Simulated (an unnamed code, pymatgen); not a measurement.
**Zr3NbN: diffraction from a script**

Aim: the powder lines of Zr3NbN, from the structure by a short script. The structure is made up (other elements in a known structure type) and was relaxed with DFT (PBE) in that symmetry; it need not be stable.

Library: pymatgen 2026.9.24; kinematic powder neutron diffraction, constant wavelength, bound coherent scattering lengths of natural elements, Lorentz factor 1/(sin² θ cos θ), nuclear scattering alone.

## Run 1: neutrons of λ = 2.0775 Å

File sample.cif:

```cif
data_sample
_cell_length_a 4.50092
_cell_length_b 4.50092
_cell_length_c 4.50092
_cell_angle_alpha 90.0000
_cell_angle_beta 90.0000
_cell_angle_gamma 90.0000
_space_group_name_H-M_alt 'Pm-3m'
_space_group_IT_number 221
loop_
_space_group_symop_operation_xyz
  'x,y,z'
  '-x,-y,-z'
  '-y,x,z'
  'y,-x,-z'
  '-x,-y,z'
  'x,y,-z'
  'y,-x,z'
  '-y,x,-z'
  'x,-y,-z'
  '-x,y,z'
  '-y,-x,-z'
  'y,x,z'
  '-x,y,-z'
  'x,-y,z'
  'y,x,-z'
  '-y,-x,z'
  'z,x,y'
  '-z,-x,-y'
  'z,-y,x'
  '-z,y,-x'
  'z,-x,-y'
  '-z,x,y'
  'z,y,-x'
  '-z,-y,x'
  '-z,x,-y'
  'z,-x,y'
  '-z,-y,-x'
  'z,y,x'
  '-z,-x,y'
  'z,x,-y'
  '-z,y,x'
  'z,-y,-x'
  'y,z,x'
  '-y,-z,-x'
  'x,z,-y'
  '-x,-z,y'
  '-y,z,-x'
  'y,-z,x'
  '-x,z,y'
  'x,-z,-y'
  '-y,-z,x'
  'y,z,-x'
  '-x,-z,-y'
  'x,z,y'
  'y,-z,-x'
  '-y,z,x'
  'x,-z,y'
  '-x,z,-y'
loop_
_atom_site_label
_atom_site_type_symbol
_atom_site_fract_x
_atom_site_fract_y
_atom_site_fract_z
_atom_site_occupancy
  Nb1 Nb 0.000000 0.000000 0.000000 1
  Zr1 Zr 0.500000 0.500000 0.000000 1
  N1 N 0.500000 0.500000 0.500000 1
```

Contents of run.py:

```python
from pymatgen.analysis.diffraction.neutron import NDCalculator
from pymatgen.core import Structure

s = Structure.from_file("sample.cif")
print(s.composition.formula, "|", len(s), "sites | density %.3f g/cm^3" % s.density)
calc = NDCalculator(wavelength=2.0775)
pat = calc.get_pattern(s, two_theta_range=(0, 120))
print("2theta      d       I   hkl x multiplicity")
for tt, d, i, hkls in zip(pat.x, pat.d_hkls, pat.y, pat.hkls):
    if i >= 2:
        print("%7.3f %7.4f %7.2f  " % (tt, d, i) + " ".join("(" + " ".join(map(str, h["hkl"])) + ")x%d" % h["multiplicity"] for h in hkls))
```

```console
$ python run.py
```

```text
Zr3 Nb1 N1 | 5 sites | density 6.931 g/cm^3
2theta      d       I   hkl x multiplicity
 26.687  4.5009   19.43  (1 0 0)x6
 38.099  3.1826   19.12  (1 1 0)x12
 47.123  2.5986   37.62  (1 1 1)x8
 54.977  2.2505   85.40  (2 0 0)x6
 62.136  2.0129   17.66  (2 1 0)x24
 68.847  1.8375   14.61  (2 1 1)x24
 81.500  1.5913  100.00  (2 2 0)x12
 87.634  1.5003   14.56  (3 0 0)x6 (2 2 1)x24
 93.741  1.4233   10.57  (3 1 0)x24
 99.891  1.3571   43.84  (3 1 1)x24
106.158  1.2993   56.05  (2 2 2)x8
112.632  1.2483   10.49  (3 2 0)x24
119.429  1.2029   20.48  (3 2 1)x48
```

It took 1.4 s on 4 threads of Arm Neoverse V1 (shared host), peak memory 0.16 GiB.

13 lines are printed; the strongest is 220 at 81.50° (d = 1.591 Å).

**Reading.** The cell of run 1 is cubic, Pm-3m. In the true structure no condition holds for general hkl: the lattice is primitive. The space group sets no further condition on zones or rows. Absences alone leave P23, Pm-3, P432, P-43m and Pm-3m; intensities must choose among them.

[Logs are printed without paths, hosts, clocks, repeated set-up lines and the standing remarks that a program may print on its own settings, such as how far it seeks lower states.]

[A formula made up here can match a known compound.]
